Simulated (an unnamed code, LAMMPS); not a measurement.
# How settings change the result for amorphous Zn13Cd21Se12S22 (68 atoms), part 3 of 3

Aim: see how far forces, energy and pressure of amorphous Zn13Cd21Se12S22 (68 atoms) move when the settings change, and what each change costs. A setting counts as converged where the r.m.s. difference of forces stays under 1 % of the r.m.s. force.

unnamed code; Kohn-Sham DFT, PBE, PAW (set soft_2), plane waves.

The cell: 13 Zn, 21 Cd, 12 Se and 22 S. The quench rate of 100 K/ps is orders of magnitude faster than experiment. The network of bonds at the start is that of the classical potential that made the cell. Only the Γ point is sampled in the main run, in a cell whose shortest periodic width is 12 Å.

So far. Step 9 (Dispersion D4): Forces differ from the reference by 8.6 meV/Å r.m.s., 1.9 % of their size; the pressure by -2.0 GPa. Step 10 (Changed: crystal.symmetry.detect = false): Forces differ from the reference by 0.001 meV/Å r.m.s., 2.0e-4 % of their size.

**12. The reference in detail**

The comparisons rest on this run, so its electronic structure is set out here.

Neighbours are counted within 3.12 Å (S-Cd), 2.73 Å (S-Zn), 2.54 Å (S-Se), 3.23 Å (Cd-Se), 3.02 Å (Zn-Se).

Length of the force by element and coordination:

```csv
element,coordination,atoms,mean length of the force (eV/Å),spread,least,most
Cd,all,21,0.639,0.341,0.188,1.44
Cd,2,2,0.302,0.115,0.188,0.417
Cd,3,8,0.560,0.265,0.260,1.11
Cd,4,11,0.757,0.359,0.259,1.44
S,all,22,0.820,0.368,0.216,1.57
S,2,1,0.490,0,0.490,0.490
S,3,13,0.890,0.372,0.408,1.57
S,4,8,0.748,0.347,0.216,1.42
Se,all,12,0.685,0.422,0.339,1.97
Se,3,3,1.05,0.668,0.391,1.97
Se,4,7,0.567,0.158,0.393,0.835
Se,5,2,0.551,0.212,0.339,0.763
Zn,all,13,0.551,0.228,0.245,0.940
Zn,2,1,0.762,0,0.762,0.762
Zn,3,4,0.326,0.0596,0.265,0.409
Zn,4,8,0.637,0.211,0.245,0.940
```

Intrinsic-atomic-orbital charges by element and coordination:

```csv
element,coordination,atoms,mean charge (e),spread,least,most
Cd,all,21,1.08,0.154,0.612,1.25
Cd,2,2,0.693,0.0811,0.612,0.774
Cd,3,8,1.04,0.0589,0.913,1.14
Cd,4,11,1.18,0.055,1.06,1.25
S,all,22,-1.11,0.107,-1.31,-0.867
S,2,1,-0.867,0,-0.867,-0.867
S,3,13,-1.08,0.0501,-1.15,-0.972
S,4,8,-1.18,0.122,-1.31,-0.867
Se,all,12,-1.10,0.126,-1.20,-0.746
Se,3,3,-1.05,0.0763,-1.14,-0.955
Se,4,7,-1.10,0.146,-1.18,-0.746
Se,5,2,-1.19,0.0165,-1.20,-1.17
Zn,all,13,1.15,0.103,0.904,1.24
Zn,2,1,1.04,0,1.04,1.04
Zn,3,4,1.03,0.089,0.904,1.15
Zn,4,8,1.22,0.0095,1.20,1.24
```

Density of states as counts of states in windows of 1 eV (from the Fermi level), total and the larger projections:

```csv
from (eV),to (eV),total,Cd d,Zn d,S p,Se p,Cd s
-10,-9,12.1,11.7,0.0,0.2,0.1,0.1
-9,-8,186.7,178.7,1.2,2.7,1.7,0.4
-8,-7,50.2,10.9,36.7,1.3,0.3,0.1
-7,-6,90.9,0.8,85.8,2.1,0.9,0.3
-6,-5,19.0,0.5,1.0,6.7,3.7,3.0
-5,-4,34.5,0.9,1.1,14.0,7.9,6.3
-4,-3,34.6,0.8,0.8,17.8,9.8,2.7
-3,-2,54.2,1.2,1.2,30.8,16.8,1.2
-2,-1,43.1,1.0,0.9,22.5,15.4,0.9
-1,0,18.3,0.2,0.2,11.3,2.9,1.5
0,1,17.4,0.1,0.1,6.4,3.0,3.5
1,2,13.1,0.0,0.0,2.1,1.5,4.7
2,3,25.5,0.1,0.0,3.5,2.4,6.0
3,4,28.5,0.0,0.0,3.0,1.7,3.7
4,5,38.4,0.0,0.0,2.0,1.0,1.8
```

Between -26 and -10 eV lie 68 more states.

The stored curve holds about 612 of the 900 electrons; the rest, give or take the few that broadening carries across the Fermi level, lie in deeper levels below its range.

The levels nearest the highest filled one (over half full), pooled over k-points and spins:

```csv
level less the highest filled one (eV),occupation
-0.378,2
-0.329,2.00
-0.286,2.00
-0.207,1.99
-0.121,1.93
0,1.40
0.0859,0.589
0.200,0.082
0.279,0.017
0.368,0.003
0.464,0
0.633,0
```

Electrostatic potential energy in the ab plane at fractional z = 0.816, with atoms of Zn and Cd and Se and S within 0.2 Å of it. With pseudopotentials it is smooth inside the atoms' cores, unlike the true potential.

Values in eV, 13 rows by 16 columns, each cell a mean:
```
  9   2   0   8   8   4   4  10  12  11  11  12  12  11  11  11
  3 -12   2  10  10   3   1   9  11  12  12  12  11   8   7   9
 -2 -22  -2  11  11   9   4   2   8  11  11   7   7   7   4   8
  8  -2   2  10  11   9   3   0   8  11   6 -22 -21   6  10  10
 -1 -28 -23   6  11  10   8   2   6  10   7 -13 -12   8   7   5
 -1  -9  -5   8  11  10  -3  -5  -8   4  -8  -6   8   7 -21 -25
  7  10  10  10   9   9   2  -7  -4   0 -26 -23   6   9  -8 -13
 11  11  11  10   6   4   8   9  10   9   1   3  10  11  11  11
  7   7   9   6   5   7   9  11  11  10   8   8  11  11  11  10
-23 -20   0 -23 -22   6  11  11  11   9   8   9  11  12  11   4
-16 -14   4 -13 -12   7  10  11   9  -3 -13  -2  10  12  11   6
  7   8   9   7 -10 -12   6  10   8 -10 -21  -9   9  11   8   3
  8   4   2   5 -13 -16   5  10  10   6   2   7  11  11   7   3
```
Columns run along a (12.0 Å; values clipped at the 3rd and 97th percentile), rows up along b (12.0 Å). Atoms in or near the plane, at fractional coordinates: Zn at (0.11, 0.63), Zn at (0.05, 0.23), Zn at (0.67, 0.50), Cd at (0.65, 0.13), Se at (0.47, 0.55), S at (0.24, 0.24), S at (0.94, 0.55), S at (0.74, 0.70).

Valence density in the ab plane at fractional z = 0.816, with atoms of Zn and Cd and Se and S within 0.2 Å of it. It is the smooth field of the valence electrons, not physical close to the nuclei.

Ten steps, logarithmic in the rise over the least value, from '0' (0 e/Å³) to '9' (27 e/Å³), each cell a mean:
```
0011211001112110000000000000000000
0111110000122211000000000000000000
1222210000122221000000000000000000
1233321000112211000000000000011101
1233321000001111100000001111111111
1222210000000122210000122222110000
0112210000000112100000133233100000
0135531000000011100000133233100000
1269952000000012211000123322111121
2247631000000124542101111111112333
2111110000000248974212453100123223
2100000000001236863224896200123333
1000000000000122221113674100011221
0000000000111001100001221000000000
0000000001111000000000111000000000
0000000111110000000001111000000000
1221112222210000000000111000000000
4774223323210000000000110000000001
5995223323310000000011210000000002
2442112333210000000135652000000001
1110001122211000000268974100000111
1100000113442000000257863100001222
1100000114552100000013321000001222
1111111012332100000000000000001111
```
Columns run along a (12.0 Å), rows up along b (12.0 Å). Atoms in or near the plane, at fractional coordinates: Zn at (0.11, 0.63), Zn at (0.05, 0.23), Zn at (0.67, 0.50), Cd at (0.65, 0.13), Se at (0.47, 0.55), S at (0.24, 0.24), S at (0.94, 0.55), S at (0.74, 0.70).

Mean intrinsic-atomic-orbital charges: Cd +1.08, S -1.11, Se -1.10, Zn +1.15 e. Within 0.4 eV of the Fermi level the largest share is S p (59 % of the projected weight).

**13. Distances and neighbours**

These statistics describe the geometry on which the runs were made.

Density 4.70 g/cm³, 25.29 Å³ an atom.

Pair distribution functions g(r), in bins of 0.2 Å:

```csv
r (Å),total,S-S,S-Cd,S-Zn,S-Se,Cd-Cd,Cd-Zn
2.20,0.06,0.00,0.00,0.46,0.00,0.00,0.00
2.40,2.47,0.00,2.47,12.05,0.42,0.00,0.00
2.60,2.02,0.00,5.49,1.11,0.00,0.00,0.38
2.80,1.07,1.02,0.79,0.30,0.00,0.39,0.00
3.00,0.40,1.27,0.00,0.00,0.00,1.03,0.27
3.20,0.20,0.54,0.00,0.48,0.00,0.29,0.00
3.40,0.30,0.24,0.25,0.20,0.21,0.80,0.00
3.60,0.66,1.73,0.80,0.18,0.79,0.47,0.39
3.80,1.42,2.16,0.72,0.65,2.82,1.91,1.90
4.00,1.68,1.95,0.84,1.35,1.81,1.33,4.20
4.20,1.89,2.91,1.10,1.22,2.34,2.84,2.30
4.40,1.26,1.33,1.15,1.35,0.96,2.23,2.06
4.60,1.02,0.55,1.12,1.48,1.73,0.59,0.83
4.80,0.86,0.73,0.96,1.24,0.68,1.22,0.44
5.00,0.88,0.45,1.00,1.14,0.95,0.51,0.70
5.20,0.78,0.53,0.93,0.70,0.68,0.46,0.65
5.40,0.85,0.68,0.81,0.90,0.88,0.75,0.77
5.60,0.68,0.44,0.76,0.84,0.33,0.89,0.56
5.80,1.06,1.09,0.97,1.21,0.92,1.29,0.90
```

Bonds by pair of elements; cutoffs follow the first minimum of g(r), held within bounds set by covalent radii, and pairs that aren't listed don't count as bonded:

```csv
pair A-B,cutoff (Å),bonds,mean length (Å),spread (Å),shortest (Å),B about A,A about B
S-Cd,3.12,39,2.57,0.092,2.37,1.77,1.86
S-Zn,2.73,33,2.41,0.066,2.27,1.5,2.54
S-Se,2.54,1,2.48,0,2.48,0.045,0.083
Cd-Se,3.23,33,2.73,0.135,2.41,1.57,2.75
Zn-Se,3.02,13,2.50,0.074,2.38,1,1.08
```

How many atoms have how many bonded neighbours:

```csv
element,mean,2,3,4,5
Cd,3.43,2,8,11,0
S,3.32,1,13,8,0
Se,3.92,0,3,7,2
Zn,3.54,1,4,8,0
```

Rings of the network by King's shortest-path rule, up to 12 atoms, one path for each pair of neighbours; H, halogens, alkali and alkaline-earth atoms are left out, and the last column divides by all other atoms, bonded or not:

```csv
ring size (atoms),rings,per network atom
4,2,0.029
5,2,0.029
6,39,0.574
7,2,0.029
8,55,0.809
9,2,0.029
10,6,0.088
12,1,0.015
```

First main peaks of g(r), for some of the pairs, lie near 2.6 Å (S-Cd), 2.4 Å (S-Zn), 3.9 Å (S-Se) and 4.1 Å (Cd-Zn). Counting bonds as in the table, 52 % of Cd atoms have 4, 59 % of S atoms have 3, 58 % of Se atoms have 4 and 62 % of Zn atoms have 4 bonded neighbours. Rings of 8 atoms are the most common (50 % of those counted); sizes run from 4 to 12, where the search stops.

Local excerpt of 13 atoms (numbers count through the whole input) about Cd31, which has 2 bonded neighbours where the commonest count for Cd is 4; x, y, z are measured from there.

```csv
atom,x,y,z,distance (Å),bonds,intrinsic-atomic-orbital charge (e),Fx,Fy,Fz (eV/Å)
Cd31,0.00,0.00,0.00,0.00,2,0.61,0.19,0.10,-0.36
S50,1.71,-1.50,1.09,2.53,4,-1.31,0.96,-0.19,-0.35
Zn12,-1.91,0.24,1.68,2.56,3,1.00,-0.02,0.23,0.34
Se45,0.45,2.46,-1.16,2.75,4,-1.18,0.04,0.02,-0.45
Cd27,-0.09,-1.60,-2.47,2.94,2,0.77,0.19,0.03,0.01
S51,2.58,-1.15,-2.21,3.59,4,-1.21,-0.47,0.18,1.33
S67,-0.47,1.04,3.48,3.67,3,-1.10,-1.44,0.58,0.21
Cd34,0.15,-3.23,1.94,3.77,3,1.03,-0.25,0.20,0.17
Se35,-2.41,-2.23,2.05,3.87,5,-1.17,-0.73,-0.10,0.21
S63,-3.35,1.95,0.66,3.93,4,-1.21,-0.35,-0.69,0.24
Zn11,3.20,-0.07,2.34,3.97,4,1.22,0.04,-0.10,0.69
S53,2.12,2.05,2.68,3.99,3,-1.14,0.68,0.25,-0.20
Cd33,2.31,3.26,0.45,4.02,3,1.06,1.02,-0.15,0.41
```

The column of bonds counts only the pairs S-Cd within 3.12 Å, S-Zn within 2.73 Å, S-Se within 2.54 Å, Cd-Se within 3.23 Å, Zn-Se within 3.02 Å; other neighbours, such as metal atoms beside each other in a compound, aren't counted, and periodic images can show an atom twice.

**14. Summary of results**

```
free energy per atom        : -4440.9627 eV/atom
pressure                    : 0.1151 GPa
r.m.s. force component      : 0.4493 eV/Å
wall time of the 8 DFT runs : 7.1 min
```

**Reading.** Tightening the reference moves its forces by 0.051 % with a cutoff of 500 eV and 13 % with the k-mesh 2×2×2, so it isn't converged in k-sampling. Of the other numerical variants, crystal.symmetry.detect = false (2.0e-4 %) and cutoff 350 eV (0.45 %) stay within 1 % of the reference. Among the changes of functional, dispersion, potentials or spin set against this reference, functional r2SCAN (500 eV) moves the forces most, by 81 meV/Å r.m.s. (18 %).

Counting bands leaves a spacing of only 0.086 eV (at Γ alone), which the smearing bridges: 4 levels are partly filled by over 2 %, so a gap, if any, is small at this level. Counting bonds as in the table, 52 % of Cd atoms have 4, 59 % of S atoms have 3, 58 % of Se atoms have 4 and 62 % of Zn atoms have 4 bonded neighbours.

Caveats: The force components of 0.45 eV/Å r.m.s. come partly from thermal motion and partly from the difference between the classical potential and DFT. The pressure of a single frame lacks the kinetic term.

Measured cost of this study's runs, whether or not they are used above (Zn13Cd21Se12S22, 68 atoms), on shared hosts:

| program | run | level | k-mesh | cutoff | hardware | runs | wall time |
| --- | --- | --- | --- | --- | --- | --- | --- |
| unnamed code | SCF and DOS | PBE | 1×1×1 | 420 eV | 4 threads of Intel Xeon 6975P-C (Granite Rapids) | 2 | 23 s each |
| unnamed code | SCF and DOS | PBE | 1×1×1 | 500 eV | 4 threads of Intel Xeon 6975P-C (Granite Rapids) | 1 | 29 s |
| unnamed code | SCF and DOS | PBE | 2×2×2 | 420 eV | 4 threads of Intel Xeon 6975P-C (Granite Rapids) | 1 | 3.8 min |
| unnamed code | SCF and DOS | r2SCAN | 1×1×1 | 500 eV | 4 threads of Intel Xeon 6975P-C (Granite Rapids) | 1 | 55 s |
| unnamed code | SCF and DOS | PBEsol | 1×1×1 | 420 eV | 4 threads of Intel Xeon 6975P-C (Granite Rapids) | 1 | 24 s |
| unnamed code | SCF and DOS | PBE | 1×1×1 | 350 eV | 4 threads of Intel Xeon 6975P-C (Granite Rapids) | 1 | 19 s |
| unnamed code | SCF and DOS | PBE+D4 | 1×1×1 | 420 eV | 4 threads of Intel Xeon 6975P-C (Granite Rapids) | 1 | 26 s |

[Logs are printed without paths, hosts, clocks, repeated set-up lines and the standing remarks that a program may print on its own settings, such as how far it seeks lower states.]

[Hosts, paths, dates, database ids (printed as entryN), source tags and the programs' standing remarks are cut or masked in the printed files.]
